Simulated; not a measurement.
# Sc on Pb(110): change of the work function

Aim: the work function of Pb(110) at several coverages of Sc (longbridge site), and the dipole that each adsorbate carries.

Main program and level: unnamed code; plane-wave DFT, PBE, built-in PAW.

Report form: the programs' logs are mostly left out.

**1. Set-up**

The cell holds 5 atoms: 5 Pb. Its edges and angles: a = 4.950 Å, b = 3.500 Å, c = 25.000 Å, α = 90.0°, β = 90.0°, γ = 90.0°. Vacuum lies along c.

**2. The clean slab**

The bare slab comes first, as the zero from which every change is counted. The two lowest layers are held at bulk places and the upper ones relax. The dipole correction removes the false field that a one-sided slab makes across the periodic vacuum, so each face gets a flat vacuum level of its own.

The input, input.yaml:

```yaml
crystal:
  lattice:
    - [4.95, 0.0, 0.0]
    - [0.0, 3.5001785669, 0.0]
    - [0.0, 0.0, 25.0003571337]
  atoms:
    - { symbol: Pb, position: [0.0, 0.0, 0.3599948573] }
    - { symbol: Pb, position: [0.5, 0.5, 0.4299974287] }
    - { symbol: Pb, position: [0.0, 0.0, 0.5] }
    - { symbol: Pb, position: [0.5, 0.5, 0.5700025713] }
    - { symbol: Pb, position: [0.0, 0.0, 0.6400051427] }
kpoints:
  mp_grid: { grid: [6, 9, 1] }
hamiltonian:
  xc: pbe
scf:
  occupations: { method: fermi_dirac, width: 0.1 }
  convergence: { dr2_threshold: 1.0e-08 }
efield:
  axis: 3
  dipole_correction: true
  ramp_position: 0.97
  ramp_width: 0.06
relax:
  f_tol: 0.02
  max_steps: 60
  constraints: [{ sites: [0, 1] }]
output:
  write_potential: true
  write_density: true
  volumetric_format: npy
```

Run with:

```
> dft run input.yaml --threads 4 --pin off --max-ram 12288MiB --backend cpu --events-out ev --progress --plain --runs-dir out
```

Run time: 26 s. Hardware: 4 threads of Arm Neoverse V1, shared host; peak memory 0.86 GiB.

Relaxation path:

```csv
step,energy less that of the first step (eV),largest force component (eV/Å)
1,0.0000,0.3240
2,-0.0246,0.0983
3,-0.0276,0.0130
```

Forces are held to the 4 operations that the run works with; a distortion that breaks them can't arise in this run.

The atoms that moved most (Å):

| atom | dx | dy | dz | length |
| --- | --- | --- | --- | --- |
| Pb4 | 0.000 | 0.000 | 0.130 | 0.130 |
| Pb5 | 0.000 | 0.000 | -0.063 | 0.063 |

Final coordinates:

```xyz
5
Lattice="4.9500 0.0000 0.0000 0.0000 3.5002 0.0000 0.0000 0.0000 25.0004" Properties=species:S:1:pos:R:3
Pb    0.0000    0.0000    9.0000
Pb    2.4750    1.7501   10.7501
Pb    0.0000    0.0000   12.5048
Pb    2.4750    1.7501   14.3804
Pb    0.0000    0.0000   15.9378
```

This step gave:

```
energy at zero smearing        : -59531.2774 eV
work function, upper face      : 3.698 eV
work function, lower face      : 3.671 eV
dipole along the normal        : -0.002570 e·Å
step between the vacuum levels : 0.02684 eV
```

Running mean over 1.75 Å of the planar mean; the ramp of the sawtooth is left out. The electron's electrostatic potential energy less the Fermi level by z:

```csv
z (Å),electron's electrostatic potential energy less the Fermi level (eV)
3.5,3.67
4.0,3.67
4.5,3.67
5.0,3.67
5.5,3.66
6.0,3.63
6.5,3.53
7.0,3.22
7.5,2.09
8.0,-0.316
8.5,-2.93
9.0,-4.77
9.5,-5.33
10.0,-5.44
10.5,-5.45
11.0,-5.45
11.5,-5.47
12.0,-5.47
12.5,-5.33
13.0,-4.96
13.5,-4.88
14.0,-5.13
14.5,-6.00
15.0,-6.43
15.5,-6.25
16.0,-5.09
16.5,-2.71
17.0,0.0124
17.5,2.34
18.0,3.31
18.5,3.58
19.0,3.66
19.5,3.69
20.0,3.69
20.5,3.70
21.0,3.70
21.5,3.70
```

The relaxation took 3 steps and lowered the energy by 0.028 eV; the largest force on the free atoms ends at 0.013 eV/Å.

The work function of the upper face is 3.70 eV.

**3. The covered slab, k-mesh 3×5×1, coverage 0.25 ML**

System of this step: Sc/Pb(110). The cell holds 21 atoms: 20 Pb and 1 Sc. Its edges and angles: a = 9.900 Å, b = 7.000 Å, c = 27.148 Å, α = 90.0°, β = 90.0°, γ = 90.0°. Vacuum lies along c.

The clean slab as it ended is repeated in the plane and the adsorbate is set on one face; the cell's size fixes the coverage, and the k-mesh shrinks with it to keep the sampling density about even. Adsorbate and upper layers relax, since the dipole depends on the height.

The input, input.yaml:

```yaml
crystal:
  lattice:
    - [9.9, 0.0, 0.0]
    - [0.0, 7.0003571338, 0.0]
    - [0.0, 0.0, 27.1476717703]
  atoms:
    - { symbol: Pb, position: [0.0, 0.0, 0.331520142] }
    - { symbol: Pb, position: [0.25, 0.25, 0.3959856807] }
    - { symbol: Pb, position: [0.0, 0.0, 0.4606212658] }
    - { symbol: Pb, position: [0.25, 0.25, 0.5297099513] }
    - { symbol: Pb, position: [0.0, 0.0, 0.5870782542] }
    - { symbol: Pb, position: [0.0, 0.5, 0.331520142] }
    - { symbol: Pb, position: [0.25, 0.75, 0.3959856807] }
    - { symbol: Pb, position: [0.0, 0.5, 0.4606212658] }
    - { symbol: Pb, position: [0.25, 0.75, 0.5297099513] }
    - { symbol: Pb, position: [0.0, 0.5, 0.5870782542] }
    - { symbol: Pb, position: [0.5, 0.0, 0.331520142] }
    - { symbol: Pb, position: [0.75, 0.25, 0.3959856807] }
    - { symbol: Pb, position: [0.5, 0.0, 0.4606212658] }
    - { symbol: Pb, position: [0.75, 0.25, 0.5297099513] }
    - { symbol: Pb, position: [0.5, 0.0, 0.5870782542] }
    - { symbol: Pb, position: [0.5, 0.5, 0.331520142] }
    - { symbol: Pb, position: [0.75, 0.75, 0.3959856807] }
    - { symbol: Pb, position: [0.5, 0.5, 0.4606212658] }
    - { symbol: Pb, position: [0.75, 0.75, 0.5297099513] }
    - { symbol: Pb, position: [0.5, 0.5, 0.5870782542] }
    - { symbol: Sc, position: [0.25, 0.0, 0.668479858] }
kpoints:
  mp_grid: { grid: [3, 5, 1] }
hamiltonian:
  xc: pbe
scf:
  occupations: { method: fermi_dirac, width: 0.1 }
  convergence: { dr2_threshold: 1.0e-08 }
efield:
  axis: 3
  dipole_correction: true
  ramp_position: 0.97
  ramp_width: 0.06
relax:
  f_tol: 0.02
  max_steps: 60
  constraints: [{ sites: [0, 1, 5, 6, 10, 11, 15, 16] }]
output:
  bader: true
  dos: { projected: true, e_range: [-8, 4] }
  write_potential: true
  write_density: true
  volumetric_format: npy
  elf: true
```

The job ended after 15 min (4 threads; peak memory 6.6 GiB; 60 min of CPU time).

Step by step:

| step | energy less that of the first step (eV) | largest force component (eV/Å) |
| --- | --- | --- |
| 1 | 0.0000 | 1.2473 |
| 2 | -0.2842 | 1.1177 |
| 3 | -0.5113 | 0.7942 |
| 4 | -0.6570 | 0.5122 |
| 5 | -0.7890 | 0.4343 |
| 6 | -0.8971 | 0.3272 |
| 7 | -0.9755 | 0.1988 |
| 8 | -1.0135 | 0.1178 |
| 9 | -1.0267 | 0.2083 |
| 10 | -1.0398 | 0.0307 |
| 11 | -1.0411 | 0.0092 |

The run keeps the 4 symmetry operations that it works with, so distortions that break them were not tested.

The atoms that moved most (Å):

| atom | dx | dy | dz | length |
| --- | --- | --- | --- | --- |
| Sc21 | 0.000 | 0.000 | -1.545 | 1.545 |
| Pb5 | -0.370 | 0.000 | 0.081 | 0.379 |
| Pb15 | 0.370 | 0.000 | 0.081 | 0.379 |
| Pb20 | -0.240 | 0.000 | 0.069 | 0.249 |
| Pb10 | 0.240 | 0.000 | 0.069 | 0.249 |
| Pb9 | 0.000 | -0.024 | -0.217 | 0.218 |
| Pb4 | 0.000 | 0.024 | -0.217 | 0.218 |
| Pb19 | 0.000 | -0.080 | 0.026 | 0.084 |

The relaxed structure:

```
Pb Sc
1.0
     9.90000    0.00000    0.00000
     0.00000    7.00036    0.00000
     0.00000    0.00000   27.14767
Pb Sc
20 1
Direct
  0.00000 0.00000 0.33152
  0.25000 0.25000 0.39599
  0.99229 0.00000 0.45964
  0.25000 0.25349 0.52173
  0.96264 0.00000 0.59007
  0.00000 0.50000 0.33152
  0.25000 0.75000 0.39599
  0.99805 0.50000 0.46156
  0.25000 0.74651 0.52173
  0.02420 0.50000 0.58961
  0.50000 0.00000 0.33152
  0.75000 0.25000 0.39599
  0.50771 0.00000 0.45964
  0.75000 0.26142 0.53067
  0.53736 0.00000 0.59007
  0.50000 0.50000 0.33152
  0.75000 0.75000 0.39599
  0.50195 0.50000 0.46156
  0.75000 0.73858 0.53067
  0.47580 0.50000 0.58961
  0.25000 0.00000 0.61157
```

Numbers from this step:

* energy at zero smearing: -240259.8592 eV
* work function, upper face: 3.422 eV
* work function, lower face: 3.678 eV
* dipole along the normal: 0.09807 e·Å
* step between the vacuum levels: -0.2561 eV

Running mean over 1.75 Å of the planar mean; the ramp of the sawtooth is left out. The electron's electrostatic potential energy less the Fermi level by z:

z (Å), electron's electrostatic potential energy less the Fermi level (eV) and a bar from the least value:
```
      3.5       3.68 ##############################
      4.0       3.68 ##############################
      4.5       3.68 ##############################
      5.0       3.67 ##############################
      5.5       3.66 ##############################
      6.0       3.63 ##############################
      6.5       3.53 ##############################
      7.0       3.21 #############################
      7.5       2.07 #########################
      8.0      -0.35 ##################
      8.5      -2.97 ##########
      9.0      -4.82 ####
      9.5      -5.37 ##
     10.0      -5.47 ##
     10.5      -5.48 ##
     11.0      -5.49 ##
     11.5      -5.52 ##
     12.0      -5.56 ##
     12.5      -5.56 ##
     13.0      -5.44 ##
     13.5      -5.36 ##
     14.0      -5.34 ##
     14.5      -5.48 ##
     15.0      -5.72 #
     15.5      -6.07 
     16.0      -6.15 
     16.5      -4.64 #####
     17.0      -1.98 #############
     17.5       0.89 #####################
     18.0       2.56 ###########################
     18.5       3.13 ############################
     19.0       3.32 #############################
     19.5       3.38 #############################
     20.0       3.41 #############################
     20.5       3.42 #############################
     21.0       3.42 #############################
     21.5       3.42 #############################
     22.0       3.42 #############################
     22.5       3.42 #############################
     23.0       3.42 #############################
     23.5       3.42 #############################
     24.0       3.42 #############################
```

The density of states has structure finer than the step of the table below, so its rows give means over 0.25 eV, whole bins alone (the curve runs from -8 to 1.98 eV). Peaks (eV: height): -7.100: 35.1, -6.890: 35.7, 0.180: 40.7, 0.600: 34.1, 1.170: 39.6, 1.260: 39.0, 1.590: 41.7.

Table of density of states by energy, zero at the Fermi level; means over each step:

```
energy (eV)  density of states (states/eV a cell)
      -7.75                                  9.21
      -7.50                                  15.1
      -7.25                                  9.21
      -7.00                                  19.8
      -6.75                                  7.90
      -6.50                                     0
      -6.25                                     0
      -6.00                                     0
      -5.75                                     0
      -5.50                                     0
      -5.25                                     0
      -5.00                                     0
      -4.75                                     0
      -4.50                                     0
      -4.25                                     0
      -4.00                                     0
      -3.75                                 0.519
      -3.50                                  3.73
      -3.25                                  5.57
      -3.00                                  7.84
      -2.75                                  9.52
      -2.50                                  17.6
      -2.25                                  17.4
      -2.00                                  14.9
      -1.75                                  11.3
      -1.50                                  17.4
      -1.25                                  11.9
      -1.00                                  9.76
      -0.75                                  11.7
      -0.50                                  14.4
      -0.25                                  12.3
       0.00                                  14.0
       0.25                                  16.0
       0.50                                  18.1
       0.75                                  20.7
       1.00                                  17.6
       1.25                                  19.1
       1.50                                  17.4
       1.75                                  18.1
```

Projected DOS per atom over height of the atomic layer and energy from the Fermi level. Layers: Pb4 Pb4 Pb4 Pb4 Pb4 Sc from below.

Ten even steps from '_' (0.00 states/eV) to '@' (4.92 states/eV), each cell a mean:
```
..........++
..........**
..........@@
..__..__..##
..______..==
....____..::
..______....
............
..........__
..........__
__......____
____________
____________
____________
____________
____________
____________
____________
____________
..........__
..........__
..____....__
```
Columns: height of the atomic layer (Å) from 9 to 16.6 (not evenly spaced); rows upwards: energy from the Fermi level (eV) from -7.96 to 1.95.

Valence density in the ca plane at fractional y = 0.000, with atoms of Pb and Sc within 0.2 Å of it. It is the smooth field of the valence electrons, not physical close to the nuclei.

Values in units of 1e0 e/Å³, 13 rows by 16 columns, each cell a mean:
```
3.0 2.2 0.2 1.1 4.7 0.6 0.2 4.7 3.9 0.1 0.0 0.0 0.0 0.0 0.0 0.0
0.3 0.2 0.1 0.2 0.4 0.1 0.1 1.0 0.8 0.1 0.0 0.0 0.0 0.0 0.0 0.0
0.0 0.1 0.1 0.1 0.1 0.1 0.1 0.1 0.1 0.0 0.0 0.0 0.0 0.0 0.0 0.0
0.0 0.1 0.1 0.1 0.1 0.1 0.1 0.1 0.1 0.0 0.0 0.0 0.0 0.0 0.0 0.0
0.1 0.2 0.1 0.1 0.2 0.1 0.1 0.5 0.5 0.0 0.0 0.0 0.0 0.0 0.0 0.0
1.9 1.4 0.1 0.8 3.1 0.4 0.2 3.9 3.3 0.1 0.0 0.0 0.0 0.0 0.0 0.0
4.9 3.6 0.2 1.4 6.3 0.7 0.2 2.9 2.5 0.1 0.0 0.0 0.0 0.0 0.0 0.0
1.0 0.8 0.1 0.3 1.0 0.2 0.1 0.3 0.3 0.1 0.0 0.0 0.0 0.0 0.0 0.0
0.1 0.1 0.1 0.1 0.1 0.1 0.1 0.2 1.2 0.2 0.0 0.0 0.0 0.0 0.0 0.0
0.0 0.1 0.1 0.1 0.0 0.1 0.1 0.7 6.0 0.9 0.0 0.0 0.0 0.0 0.0 0.0
0.1 0.1 0.1 0.1 0.1 0.1 0.1 0.3 2.4 0.3 0.0 0.0 0.0 0.0 0.0 0.0
0.6 0.4 0.1 0.2 0.5 0.2 0.1 0.2 0.3 0.1 0.0 0.0 0.0 0.0 0.0 0.0
4.2 3.1 0.2 1.2 5.1 0.6 0.2 1.9 1.6 0.1 0.0 0.0 0.0 0.0 0.0 0.0
```
Columns run along c (16.0 Å, from fractional 0.31 to 0.90 of the cell), rows up along a (9.9 Å). Atoms in or near the plane, at fractional coordinates: Pb at (0.33, 0.00), Pb at (0.46, 0.99), Pb at (0.59, 0.96), Pb at (0.33, 0.50), Pb at (0.46, 0.51), Pb at (0.59, 0.54), Sc at (0.61, 0.25).

Electrostatic potential energy in the ca plane at fractional y = 0.000, with atoms of Pb and Sc within 0.2 Å of it. With pseudopotentials it is smooth inside the atoms' cores, unlike the true potential.

Values in eV, 13 rows by 16 columns, each cell a mean:
```
-32 -28   1 -19 -35 -11  -1 -32 -31   1   5   5   5   5   5   5
 -4  -2   3  -1  -9   1   2 -18 -15   3   5   5   5   5   5   5
  4   4   3   3   4   4   3   3   3   5   5   5   5   5   5   5
  5   4   3   3   4   4   3   3   4   5   5   5   5   5   5   5
  0   1   3   1  -2   2   3 -10  -8   4   5   5   5   5   5   5
-28 -23   2 -15 -34  -8  -1 -33 -31   1   5   5   5   5   5   5
-33 -31   0 -22 -31 -14   0 -32 -29   2   5   5   5   5   5   5
-20 -15   2  -5 -21  -1   3  -4  -4   2   4   5   5   5   5   5
  2   2   3   3   2   3   4  -2 -17  -4   3   4   5   5   5   5
  5   4   2   3   4   3   2 -11 -41 -16   2   4   5   5   5   5
  3   3   3   3   3   3   3  -5 -26  -8   2   4   5   5   5   5
-11  -8   3  -1 -11   1   4  -1  -3   2   4   4   5   5   5   5
-33 -31   1 -20 -34 -12   1 -27 -24   2   5   5   5   5   5   5
```
Columns run along c (16.0 Å, from fractional 0.31 to 0.90 of the cell; values clipped at the 3rd and 97th percentile), rows up along a (9.9 Å). Atoms in or near the plane, at fractional coordinates: Pb at (0.33, 0.00), Pb at (0.46, 0.99), Pb at (0.59, 0.96), Pb at (0.33, 0.50), Pb at (0.46, 0.51), Pb at (0.59, 0.54), Sc at (0.61, 0.25).

ELF in the ca plane at fractional y = 0.000, with atoms of Pb and Sc within 0.2 Å of it. It is the smooth field of the valence electrons, not physical close to the nuclei.

Values, 13 rows by 16 columns, each cell a mean:
```
0.28 0.29 0.28 0.34 0.17 0.35 0.29 0.17 0.22 0.41 0.18 0.03 0.00 0.00 0.00 0.00
0.39 0.31 0.25 0.28 0.34 0.25 0.28 0.36 0.40 0.35 0.10 0.01 0.00 0.00 0.00 0.00
0.16 0.20 0.20 0.17 0.15 0.14 0.17 0.27 0.28 0.14 0.03 0.00 0.00 0.00 0.00 0.00
0.12 0.19 0.20 0.17 0.13 0.14 0.16 0.22 0.21 0.10 0.02 0.00 0.00 0.00 0.00 0.00
0.35 0.29 0.24 0.24 0.29 0.21 0.26 0.37 0.41 0.31 0.08 0.01 0.00 0.00 0.00 0.00
0.34 0.32 0.28 0.34 0.26 0.34 0.29 0.21 0.26 0.40 0.16 0.03 0.00 0.00 0.00 0.00
0.17 0.22 0.29 0.33 0.07 0.36 0.26 0.26 0.30 0.46 0.23 0.05 0.01 0.00 0.00 0.00
0.39 0.34 0.27 0.32 0.37 0.29 0.24 0.38 0.41 0.45 0.25 0.05 0.01 0.00 0.00 0.00
0.29 0.25 0.22 0.18 0.19 0.16 0.25 0.22 0.43 0.16 0.09 0.03 0.00 0.00 0.00 0.00
0.10 0.17 0.19 0.15 0.10 0.15 0.26 0.30 0.46 0.37 0.02 0.02 0.00 0.00 0.00 0.00
0.23 0.22 0.21 0.16 0.15 0.15 0.25 0.22 0.54 0.20 0.06 0.02 0.00 0.00 0.00 0.00
0.41 0.34 0.26 0.28 0.36 0.25 0.24 0.36 0.35 0.36 0.22 0.05 0.01 0.00 0.00 0.00
0.21 0.25 0.28 0.34 0.14 0.36 0.26 0.31 0.35 0.49 0.25 0.05 0.01 0.00 0.00 0.00
```
Columns run along c (16.0 Å, from fractional 0.31 to 0.90 of the cell), rows up along a (9.9 Å). Atoms in or near the plane, at fractional coordinates: Pb at (0.33, 0.00), Pb at (0.46, 0.99), Pb at (0.59, 0.96), Pb at (0.33, 0.50), Pb at (0.46, 0.51), Pb at (0.59, 0.54), Sc at (0.61, 0.25).

The relaxation took 11 steps and lowered the energy by 1.0 eV; the largest force on the free atoms ends at 0.0092 eV/Å.

By hand: a sheet of dipoles makes a step −p/(ε₀A) in the electron's potential. With e/ε₀ = 180.95 V·Å, p = 0.09807 e·Å and A = 69.30 Å², that is −180.95 × (0.09807) / 69.30 = -0.256 eV, and the two vacuum levels of the run differ by -0.256 eV.

The covered face has 3.42 eV, -0.28 eV against the clean one; the bare back face has moved by +0.01 eV, a measure of how thin the slab is.

[end of part 1 of 3]

[Logs are printed without paths, hosts, clocks, repeated set-up lines and the standing remarks that a program may print on its own settings, such as how far it seeks lower states.]

[Hosts, paths, dates, database ids (printed as entryN), source tags and the programs' standing remarks are cut or masked in the printed files.]

[Maps of the electrostatic potential energy from the program leave out the sawtooth potential of an applied field or a dipole correction, so their vacuum need not be flat; planar profiles and work functions include it.]

[The density of states shown here was stored with 400 of the rows of the run's finer table, so its peaks can read low, often by over a quarter, or be missed, and its means over a window can be off by a tenth or more.]
